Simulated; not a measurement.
**Scatterers in a linear Zr chain**

Which defect blocks the current most, and in which spin?

Calculated with an electronic-structure code; DFT RPBE, plane waves, PAW; relaxation of a chain's period, in the first sound run; inputs show where later runs differ.

**1. Set-up**

The cell holds 1 atom: 1 Zr. Its edges and angles: a = 7.500 Å, b = 7.500 Å, c = 3.255 Å, α = 90.0°, β = 90.0°, γ = 90.0°. Vacuum lies along a and b. The structure's axis is c.

**2. Relaxing the period**

Band widths follow the bond lengths, so the chain is relaxed first. The atoms and the third cell vector are free; the box across stays fixed as vacuum. Moments are seeded so that a magnetic state can form if it lies lower. A Fermi-Dirac smearing is set since the result may be a metal. The pressure printed is a third of the stress's trace over the whole box, vacuum included; only the stress along the axis is relaxed.

input.yaml reads:

```yaml
crystal:
  lattice:
    - [7.5, 0.0, 0.0]
    - [0.0, 7.5, 0.0]
    - [0.0, 0.0, 3.255]
  atoms:
    - { symbol: Zr, position: [0.5, 0.5, 0.0], spin: 1.0 }
magnetization:
  spin_polarized: true
kpoints:
  mp_grid: { grid: [1, 1, 25] }
scf:
  occupations: { method: fermi_dirac, width: 0.05 }
hamiltonian:
  xc: rpbe
relax:
  cell: { fix: [a, b, alpha, beta, gamma] }
  max_steps: 60
```

Run with:

```sh
dft run input.yaml --threads 4 --pin off --max-ram 8192MiB --backend cpu --events-out ev --progress --plain --runs-dir out
```

Numbers of over 12 decimals in the logs are rounded to 6 here.

The log of the run:

```text
Engine: dft, aarch64-unknown-linux-gnu
Pseudopotentials: kind: paw
Pseudopotential: Zr, paw, valence charge 12, recommended cutoff 420 eV (normal), Zr.paw
Functional definition: RPBE
  parameter kappa = 0.804
  parameter beta = 0.066725
  exchange = rpbe_x(kappa = kappa, mu = beta*pi^2/3)
  correlation = pbe_c(beta = beta)
Crystal: 1 atoms, lattice volume = 183.094 Å³
Basis set: ecut = 420 eV, 3587 PW (Γ), exchange–correlation on 108×108×48 points (8 copies of the dense FFT grid, shifted against one another)
Bands: 11, of which v1, the nominal top of the filled ones, is band 6 counted from 1 (5 counted from 0)
Symmetry: 16 space group operations
Space group: P4/mmm (ITA 123), of the structure as read, at distance tolerance 5.7e-5 Å
Magnetic group: BNS 123.339 (UNI 999), of the structure as read, at distance tolerance 5.7e-5 Å
k-points: 13 of 25
Non-local potential: Zr, projectors of the file, l = 0: 3, l = 1: 2, l = 2: 2, l = 3: 2
PAW form: soft (Blöchl's): semilocal exchange-correlation on the pseudo side does not see the compensation charge
PAW frozen core: Zr, regenerated for the run's functional, and the local potential with it (the file was generated under x = pbe(κ = 0.804, μ = 0.219515), c = pbe(β = 0.066725))
PAW one-centre angular grid: Zr, 590 points (default); XC on 64 Gauss nodes
Initial density: superposition of atomic densities (neutral atoms: chi_scale 0, normalization atom)
Starting moments: Σ|m| = 1 μB on 1 of 1 site
Initial wavefunctions: pseudopotential atomic-orbital guess
Functional: x = rpbe, c = pbe(β = 0.066725)
SCF iter   1: F=—  HF=-4186.414440 eV  |F-HF|=—  |Δ(HF+E_count)|=         —  Δρ=9.24e-3 (↑9.24e-3 ↓8.92e-3)  dr2=1.21e0  dr2_m=3.75e-3  M=1.181 μB ∫|m|=1.181 μB  β_m=0.30  ethr=3.10e-3  ⟨swp⟩=4.5  Hψ=1540  notcnv=0
Mixer restart at iter 1: flushing history
preconditioner: auto → LDOS  [metal: Δε(μ)=0.008 eV  Ē_g=2.237 eV  σ=0.050 eV  W_gap=0.04  n_scr=12 (ndim 8)  ℏωp=5.5 eV  f_vac=0.510  D(μ)=6.14/eV (n_scr^D=42)]
spin=Collinear: LDOS preconditioning applied to the charge; magnetization (m = ρ↑ − ρ↓) channel mixes plain (no charge-response kernel on spin).
SCF iter   2: F=—  HF=-4186.389927 eV  |F-HF|=—  |Δ(HF+E_count)|=   2.45e-2  Δρ=6.26e-3 (↑6.26e-3 ↓6.11e-3)  dr2=5.91e-1  dr2_m=3.10e-3  M=1.239 μB ∫|m|=1.239 μB  β_m=0.59  ethr=3.10e-3  ⟨swp⟩=2.0  Hψ=598  notcnv=0
SCF iter   3: F=—  HF=-4186.330910 eV  |F-HF|=—  |Δ(HF+E_count)|=   5.90e-2  Δρ=3.39e-3 (↑3.39e-3 ↓2.95e-3)  dr2=4.43e-2  dr2_m=5.57e-3  M=1.500 μB ∫|m|=1.500 μB  β_m=0.79  ethr=3.10e-3  ⟨swp⟩=2.0  Hψ=487  notcnv=0
SCF iter   4: F=—  HF=-4186.630163 eV  |F-HF|=—  |Δ(HF+E_count)|=         —  Δρ=1.01e-2 (↑9.77e-3 ↓1.01e-2)  dr2=7.87e-2  dr2_m=1.40e-1  M=2.729 μB ∫|m|=2.729 μB  β_m=1.00  ethr=3.69e-4  ⟨swp⟩=3.1  Hψ=601  notcnv=0
Mixer restart at iter 4: flushing history
SCF iter   5: F=—  HF=-4186.595911 eV  |F-HF|=—  |Δ(HF+E_count)|=   3.43e-2  Δρ=1.62e-3 (↑1.62e-3 ↓1.28e-3)  dr2=1.18e-2  dr2_m=1.91e-3  M=2.853 μB ∫|m|=2.853 μB  β_m=0.79  ethr=4.17e-4  ⟨swp⟩=2.5  Hψ=604  notcnv=0
SCF iter   6: F=—  HF=-4186.607304 eV  |F-HF|=—  |Δ(HF+E_count)|=   1.14e-2  Δρ=6.82e-4 (↑6.82e-4 ↓5.65e-4)  dr2=2.34e-3  dr2_m=3.75e-4  M=2.906 μB ∫|m|=2.906 μB  β_m=0.90  ethr=9.85e-5  ⟨swp⟩=2.7  Hψ=595  notcnv=0  defer=1
SCF iter   7: F=—  HF=-4186.612251 eV  |F-HF|=—  |Δ(HF+E_count)|=   4.95e-3  Δρ=2.48e-4 (↑2.48e-4 ↓2.12e-4)  dr2=4.71e-4  dr2_m=4.15e-5  M=2.937 μB ∫|m|=2.937 μB  β_m=0.95  ethr=1.95e-5  ⟨swp⟩=2.5  Hψ=532  notcnv=0  defer=2
SCF iter   8: F=—  HF=-4186.613064 eV  |F-HF|=—  |Δ(HF+E_count)|=   8.14e-4  Δρ=1.76e-4 (↑1.76e-4 ↓5.22e-5)  dr2=3.25e-5  dr2_m=1.68e-5  M=2.948 μB ∫|m|=2.948 μB  β_m=0.97  ethr=3.93e-6  ⟨swp⟩=2.7  Hψ=519  notcnv=0  defer=2
SCF iter   9: F=—  HF=-4186.613127 eV  |F-HF|=—  |Δ(HF+E_count)|=   6.30e-5  Δρ=1.34e-4 (↑1.34e-4 ↓2.28e-5)  dr2=2.21e-5  dr2_m=8.30e-6  M=2.948 μB ∫|m|=2.948 μB  β_m=0.99  ethr=2.70e-7  ⟨swp⟩=2.2  Hψ=577  notcnv=0  defer=2
SCF iter  10: F=—  HF=-4186.613183 eV  |F-HF|=—  |Δ(HF+E_count)|=   5.58e-5  Δρ=1.50e-4 (↑1.50e-4 ↓1.38e-5)  dr2=1.78e-5  dr2_m=9.91e-6  M=2.948 μB ∫|m|=2.948 μB  β_m=0.99  ethr=1.84e-7  ⟨swp⟩=2.1  Hψ=444  notcnv=0  defer=2
SCF iter  11: F=-4186.613333 eV  HF=-4186.613304 eV  |F-HF|=2.86e-5  |Δ(HF+E_count)|=   1.21e-4  Δρ=1.79e-4 (↑1.79e-4 ↓1.47e-5)  dr2=2.56e-5  dr2_m=1.43e-5  M=2.949 μB ∫|m|=2.949 μB  β_m=0.63  ethr=1.48e-7  ⟨swp⟩=2.0  Hψ=459  notcnv=0  defer=2
SCF iter  12: F=-4186.613518 eV  HF=-4186.613478 eV  |F-HF|=3.94e-5  |Δ(HF+E_count)|=   1.74e-4  Δρ=2.03e-4 (↑2.03e-4 ↓1.55e-5)  dr2=3.24e-5  dr2_m=1.85e-5  M=2.950 μB ∫|m|=2.950 μB  β_m=0.79  ethr=1.48e-7  ⟨swp⟩=2.3  Hψ=472  notcnv=0  defer=2
SCF iter  13: F=-4186.613906 eV  HF=-4186.613863 eV  |F-HF|=4.31e-5  |Δ(HF+E_count)|=   3.85e-4  Δρ=2.11e-4 (↑2.11e-4 ↓1.60e-5)  dr2=3.57e-5  dr2_m=2.01e-5  M=2.951 μB ∫|m|=2.951 μB  β_m=0.92  ethr=1.48e-7  ⟨swp⟩=2.8  Hψ=560  notcnv=0  defer=2
SCF iter  14: F=-4186.614468 eV  HF=-4186.614457 eV  |F-HF|=1.01e-5  |Δ(HF+E_count)|=   5.94e-4  Δρ=8.56e-5 (↑8.56e-5 ↓1.88e-5)  dr2=1.06e-5  dr2_m=3.56e-6  M=2.953 μB ∫|m|=2.953 μB  β_m=1.00  ethr=1.48e-7  ⟨swp⟩=3.0  Hψ=633  notcnv=0  defer=2
SCF iter  15: F=-4186.613836 eV  HF=-4186.613798 eV  |F-HF|=3.82e-5  |Δ(HF+E_count)|=   6.60e-4  Δρ=2.34e-4 (↑2.34e-4 ↓7.12e-6)  dr2=4.26e-5  dr2_m=2.30e-5  M=2.951 μB ∫|m|=2.951 μB  β_m=1.00  ethr=8.83e-8  ⟨swp⟩=3.5  Hψ=702  notcnv=0  defer=2  recentre
SCF iter  16: F=-4186.614341 eV  HF=-4186.614315 eV  |F-HF|=2.65e-5  |Δ(HF+E_count)|=   5.17e-4  Δρ=2.22e-4 (↑2.22e-4 ↓6.23e-6)  dr2=3.99e-5  dr2_m=2.04e-5  M=2.954 μB ∫|m|=2.954 μB  β_m=1.00  ethr=8.83e-8  ⟨swp⟩=3.9  Hψ=841  notcnv=0  defer=2  recentre
SCF iter  17: F=-4186.614474 eV  HF=-4186.614467 eV  |F-HF|=7.03e-6  |Δ(HF+E_count)|=   1.52e-4  Δρ=9.96e-5 (↑9.96e-5 ↓3.16e-6)  dr2=7.98e-6  dr2_m=4.23e-6  M=2.953 μB ∫|m|=2.953 μB  β_m=0.73  ethr=8.83e-8  ⟨swp⟩=3.6  Hψ=711  notcnv=0  defer=2
SCF iter  18: F=-4186.614535 eV  HF=-4186.614535 eV  |F-HF|=1.81e-7  |Δ(HF+E_count)|=   6.81e-5  Δρ=1.74e-5 (↑1.74e-5 ↓8.88e-7)  dr2=2.68e-7  dr2_m=1.26e-7  M=2.953 μB ∫|m|=2.953 μB  β_m=0.86  ethr=6.65e-8  ⟨swp⟩=2.8  Hψ=561  notcnv=0  defer=2
SCF iter  19: F=-4186.614536 eV  HF=-4186.614536 eV  |F-HF|=4.21e-8  |Δ(HF+E_count)|=   1.31e-6  Δρ=7.89e-6 (↑7.89e-6 ↓3.34e-7)  dr2=5.16e-8  dr2_m=2.58e-8  M=2.953 μB ∫|m|=2.953 μB  β_m=0.93  ethr=2.23e-9  ⟨swp⟩=2.4  Hψ=475  notcnv=0  defer=2
[...]
SCF iter  29: F=—  HF=-4186.874386 eV  |F-HF|=—  |Δ(HF+E_count)|=   5.86e-7  Δρ=1.60e-5 (↑1.60e-5 ↓1.09e-5)  dr2=1.71e-7  dr2_m=2.49e-7  M=0.829 μB ∫|m|=0.829 μB  β_m=0.89  ethr=9.23e-9  ⟨swp⟩=3.0  Hψ=472  notcnv=0
SCF iter  30: F=—  HF=-4186.874387 eV  |F-HF|=—  |Δ(HF+E_count)|=   2.45e-7  Δρ=1.36e-6 (↑1.36e-6 ↓8.93e-7)  dr2=2.65e-9  dr2_m=1.67e-9  M=0.828 μB ∫|m|=0.828 μB  β_m=0.95  ethr=1.43e-9  ⟨swp⟩=2.0  Hψ=447  notcnv=0
SCF iter  31: F=-4186.874387 eV  HF=-4186.874387 eV  |F-HF|=2.79e-10  |Δ(HF+E_count)|=   4.59e-9  Δρ=1.48e-7 (↑1.48e-7 ↓9.99e-8)  dr2=4.34e-11  dr2_m=6.46e-12  M=0.828 μB ∫|m|=0.828 μB  ethr=2.21e-11  ⟨swp⟩=1.5  Hψ=876  notcnv=0
SCF 3 converged in 31 iterations: F = -4186.874387 eV  dr2 = 4.34e-11
  greatest PAW one-centre occupation: 0.996 electrons in one spin orbital (limit 2), on the Zr atom at site 0 (counted from 0), in its partial waves of l = 0
relax step   3: F+E_penalty+E_count = -4186.87438673 eV  Δ(F+E_penalty+E_count) = -1.428e-1 eV  max|allowed force component| = 0.000e0 eV/Å  Δτ_max = 0.0000 Å  P = -1.608 GPa  Ω = 166.298 Å³  energy of the carried Pulay correction = +2.446e-4 eV  fix = [a, b, alpha, beta, gamma]  reactions: a -0.408, b -0.408 GPa  (31 SCF iters, dr2 threshold 1.00e-7 eV, accepted)
[...]
relax step   4: F+E_penalty+E_count = -4187.07991465 eV  Δ(F+E_penalty+E_count) = -2.055e-1 eV  max|allowed force component| = 0.000e0 eV/Å  Δτ_max = 0.0000 Å  P = -1.365 GPa  Ω = 157.372 Å³  energy of the carried Pulay correction = +3.833e-4 eV  fix = [a, b, alpha, beta, gamma]  reactions: a -0.436, b -0.436 GPa  (10 SCF iters, dr2 threshold 1.00e-7 eV, accepted)
[...]
relax step   5: F+E_penalty+E_count = -4187.21235347 eV  Δ(F+E_penalty+E_count) = -1.324e-1 eV  max|allowed force component| = 0.000e0 eV/Å  Δτ_max = 0.0000 Å  P = -0.728 GPa  Ω = 148.446 Å³  energy of the carried Pulay correction = +5.287e-4 eV  fix = [a, b, alpha, beta, gamma]  reactions: a -0.458, b -0.458 GPa  (9 SCF iters, dr2 threshold 1.00e-7 eV, accepted)
[...]
relax step   6: F+E_penalty+E_count = -4187.22408700 eV  Δ(F+E_penalty+E_count) = -1.173e-2 eV  max|allowed force component| = 0.000e0 eV/Å  Δτ_max = 0.0000 Å  P = -0.082 GPa  Ω = 142.658 Å³  energy of the carried Pulay correction = +6.268e-4 eV  fix = [a, b, alpha, beta, gamma]  reactions: a -0.465, b -0.465 GPa  (10 SCF iters, dr2 threshold 1.00e-7 eV, accepted)
[...]
relax step   7: F+E_penalty+E_count = -4187.22808789 eV  Δ(F+E_penalty+E_count) = -4.001e-3 eV  max|allowed force component| = 0.000e0 eV/Å  Δτ_max = 0.0000 Å  P = -0.299 GPa  Ω = 144.467 Å³  energy of the carried Pulay correction = +5.958e-4 eV  fix = [a, b, alpha, beta, gamma]  reactions: a -0.467, b -0.467 GPa  (9 SCF iters, dr2 threshold 1.00e-7 eV, accepted)
Basis set: ecut = 420 eV, 2849 PW (Γ), exchange–correlation on 108×108×36 points (8 copies of the dense FFT grid, shifted against one another)
Initial wavefunctions: pseudopotential atomic-orbital guess (no wavefunctions were taken with the density)
iter 1 solved again at ethr=1.11e-7 eV; its pass at ethr=3.10e-3 eV (dr2=1.33e-5 eV) is discarded
SCF iter   1: F=—  HF=-4187.227820 eV  |F-HF|=—  |Δ(HF+E_count)|=         —  Δρ=2.88e-5 (↑2.88e-5 ↓2.51e-5)  dr2=3.60e-7  dr2_m=2.14e-8  M=0.501 μB ∫|m|=0.501 μB  β_m=0.65  ethr=1.11e-7  ⟨swp⟩=3.6  Hψ=2541  notcnv=0
preconditioner: auto → LDOS  [metal: Δε(μ)=0.064 eV  Ē_g=3.207 eV  σ=0.050 eV  W_gap=0.30  n_scr=8 (ndim 8)  ℏωp=6.2 eV  f_vac=0.535  D(μ)=2.16/eV (n_scr^D=8)]
spin=Collinear: LDOS preconditioning applied to the charge; magnetization (m = ρ↑ − ρ↓) channel mixes plain (no charge-response kernel on spin).
SCF iter   2: F=—  HF=-4187.227820 eV  |F-HF|=—  |Δ(HF+E_count)|=   4.37e-7  Δρ=1.01e-5 (↑1.01e-5 ↓8.70e-6)  dr2=4.28e-8  dr2_m=3.12e-9  M=0.501 μB ∫|m|=0.501 μB  β_m=0.64  ethr=3.00e-9  ⟨swp⟩=2.6  Hψ=443  notcnv=0
SCF iter   3: F=—  HF=-4187.227821 eV  |F-HF|=—  |Δ(HF+E_count)|=   1.83e-7  Δρ=7.45e-7 (↑7.45e-7 ↓7.10e-7)  dr2=1.04e-9  dr2_m=6.83e-11  M=0.501 μB ∫|m|=0.501 μB  β_m=0.71  ethr=3.56e-10  ⟨swp⟩=2.4  Hψ=435  notcnv=0
SCF iter   4: F=—  HF=-4187.227821 eV  |F-HF|=—  |Δ(HF+E_count)|=   1.53e-9  Δρ=1.57e-7 (↑1.57e-7 ↓1.36e-7)  dr2=6.39e-11  dr2_m=1.14e-11  M=0.501 μB ∫|m|=0.501 μB  β_m=0.86  ethr=8.66e-12  ⟨swp⟩=2.7  Hψ=481  notcnv=0
SCF iter   5: F=—  HF=-4187.227821 eV  |F-HF|=—  |Δ(HF+E_count)|=   2.60e-9  Δρ=8.80e-8 (↑8.80e-8 ↓2.42e-8)  dr2=9.91e-12  dr2_m=2.97e-12  M=0.501 μB ∫|m|=0.501 μB  β_m=0.93  ethr=1.00e-12  ⟨swp⟩=2.7  Hψ=444  notcnv=0
SCF iter   6: F=-4187.227821 eV  HF=-4187.227821 eV  |F-HF|=4.55e-12  |Δ(HF+E_count)|=  3.09e-11  Δρ=4.89e-8 (↑4.89e-8 ↓1.31e-8)  dr2=3.53e-12  dr2_m=8.60e-13  M=0.501 μB ∫|m|=0.501 μB  ethr=1.00e-12  ⟨swp⟩=4.3  Hψ=1204  notcnv=0
SCF 8 converged in 6 iterations: F = -4187.227821 eV  dr2 = 3.53e-12
relax step   8: F+E_penalty+E_count = -4187.22782064 eV  Δ(F+E_penalty+E_count) = +2.672e-4 eV  max|allowed force component| = 0.000e0 eV/Å  Δτ_max = 0.0000 Å  P = -0.300 GPa  Ω = 144.467 Å³  fix = [a, b, alpha, beta, gamma]  reactions: a -0.468, b -0.468 GPa  stress off target by 3.45e-2 GPa on what of the cell is left free  SCF on the basis re-selected at this cell (its energy is not comparable with the rows above)  (6 SCF iters)
basis re-selected at this cell: Δ(F+E_penalty+E_count) = +2.672e-4 eV, ΔP = -0.001 GPa vs the last step (what re-selecting the basis moved, of the pressure what is left beyond the Pulay correction that the steps carried, after the strain that the cell walked since its last selection, with what the two solves' SCF thresholds leave and, on support functions, any second-order correction that the steps lacked; it is no measure of the basis error at this ecutwfc). The dense FFT grid was sized anew with the basis: this SCF ran on 54×54×18 points, the steps before it on 54×54×24, so part of this shift can come from that change (see relax.cell in the input reference). [rest of the remark cut]
SCF converged after 6 iterations
Magnetization: 0.5012 μB (6.2506 up, 5.7494 down)
Absolute magnetization: 0.5014 μB (∫|ρ↑−ρ↓|, with the PAW one-centre terms)
Spin contamination: 0.0022 ħ² per cell (⟨S²⟩ above its minimum at these occupations)
Per-site moments (μB) at R_I (Å): [(0.215633, 1.059421)]
Free energy (F): -4187.227821 eV
Harris-Foulkes:  -4187.227821 eV  (|F-HF|=4.55e-12)
Internal energy: -4187.209224 eV  (E = F + TS)
E sigma→0 (E₀):  -4187.218522 eV
Entropy (-TS):   -0.018596 eV (-18.596 meV/atom)
Fermi energy:    -0.494496 eV
--- Per-component energies (eV) ---
  E_band       = -271.900455
  E_kinetic    = 331.753046
  E_local      = -1970.839934  (includes V_loc(G=0)·N_el)
  E_nonlocal   = 83.072236
  E_hartree    = 775.874113
  E_xc         = -158.943505
  E_vxc        = -186.701362  (∫ρ·V_xc dr)
  E_paw        = -2961.592076  (= ΣΔE_a)
  E_vpaw       = -80.932636  (= ΣTr[D̂ρ^β])
  E_aug_tail   = 0.000027  (compensation charges beyond the density's cutoff)
  E_ewald      = -286.455505
  E_core_change = -0.077627  (= ΣΔE_core)
  E_smearing   = -0.018596  (= −TS)
  E_closure    = -0.000000  (closes the sum)
  Σ components = -4187.227821   (vs F -4187.227821, Δ=0.00e0)
--- Forces (eV/Å), atoms counted from 1 ---
  atom   1  Zr     0.00000000    -0.00000000     0.00000000
  max |Σ_I F_I| component: 3.16e-29 eV/Å
--- Stress (GPa, compression-positive) ---
       -0.467566       0.000000       0.000000
        0.000000      -0.467566       0.000000
        0.000000       0.000000       0.034496
  P = ⅓ Tr σ = -0.3002 GPa (-3.002 kbar)
--- Relaxed structure (7 steps of the walk, 7 accepted, 1 SCFs on fresh bases) ---
  F+E_penalty+E_count = -4187.22782064 eV   max|allowed force component| = 0.000e0 eV/Å   (the final SCF, on the basis selected at the relaxed cell)
  cell:  # Å, volume = 144.4665 Å³
    - [7.5, 0.0, 0.0]
    - [0.0, 7.5, 0.0]
    - [0.0, 0.0, 2.568294]
  atoms:
    - { symbol: Zr, position: [0.5, 0.5, 0.0] }
```

It took 14 s on 4 threads of Arm Neoverse V1, shared host; peak memory 0.44 GiB.

Relaxation path:

```tsv
step	energy less that of the first step (eV)	largest force component (eV/Å)	pressure (GPa)	volume (Å³)
1	0.0000	0.0000	-1.08	183.09
2	-0.1171	0.0000	-0.88	175.22
3	-0.2599	0.0000	-1.61	166.30
4	-0.4654	0.0000	-1.36	157.37
5	-0.5978	0.0000	-0.73	148.45
6	-0.6096	0.0000	-0.08	142.66
7	-0.6136	0.0000	-0.30	144.47
8*	-0.6133	0.0000	-0.30	144.47
```

Relaxation steps marked * repeat the geometry before them on a plane-wave basis chosen anew for their cell, so energy and pressure can jump there.

```tsv
cell as run	before	after	change
c (Å)	3.255	2.568	-21.1 %
```

Final coordinates:

```
Zr
1.0
     7.50000    0.00000    0.00000
     0.00000    7.50000    0.00000
     0.00000    0.00000    2.56829
Zr
1
Direct
  0.50000 0.50000 0.00000
```

Numbers from this step:

* energy at zero smearing: -4187.2185 eV
* total moment: 0.5012 μB
* absolute moment: 0.5014 μB
* cell length along the wire: 2.568 Å

Site moment by atom:

```tsv
atom	site moment (μB)
Zr1	0.216
```

The cell's length comes to 2.568 Å with an absolute moment of 0.50 μB a cell. That is -21 % against the start, more than a small adjustment.

The cell shrank by 21.1 % in its periodic edges.

[end of part 1 of 5]

[Logs are printed without paths, hosts, clocks, repeated set-up lines and the standing remarks that a program may print on its own settings, such as how far it seeks lower states.]

[Hosts, paths, dates, database ids (printed as entryN), source tags and the programs' standing remarks are cut or masked in the printed files.]
